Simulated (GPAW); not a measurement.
Records of electronic-structure calculations.

A GW chain in GPAW: NaCl (honeycomb monolayer). The cell holds 2 atoms: 1 Na and 1 Cl. Cell: a = 4.414 Å, b = 4.414 Å, c = 11.400 Å, α = 90.0°, β = 90.0°, γ = 120.0°. Vacuum lies along c. The calculation used DFT, LDA, plane waves, PAW (and 1 further level or step) in GPAW 26.7.0, with cutoff 550 eV, GPAW PAW setups 1.2.1 data release, 9×9×1 k-mesh in one of its runs. The LDA gap is 5.09 eV, indirect. The G0W0 gap on the mesh is 9.28 eV and the GW settings are 6×6×1 mesh, 145 bands, screening to 48 eV, full frequency, Hilbert transform. The known limits are not at the basis limit. It took 5 runs, 3.3 min in all on 4 MPI ranks of Arm Neoverse V2, shared host (the runs of this entry). G0W0 moves the gap on the mesh from 5.09 eV to 9.28 eV (+4.18 eV), with Z of 0.84 and 0.92 at the edges. Only 2 of the mesh's irreducible points were corrected, so a valley elsewhere could overtake. Values taken over the cell's volume include its vacuum. The start is a generated structure, not a measured one. Bands and cutoff are finite, so the gap is not at the basis limit. The miss can reach some tenths of an eV and take either sign; the mesh is an error of its own.

[Runs of the session that timed out or met a known fault of the program may be left out.]

[Hosts, paths, dates, database ids (printed as entryN), source tags and the programs' standing remarks are cut or masked in the printed files.]
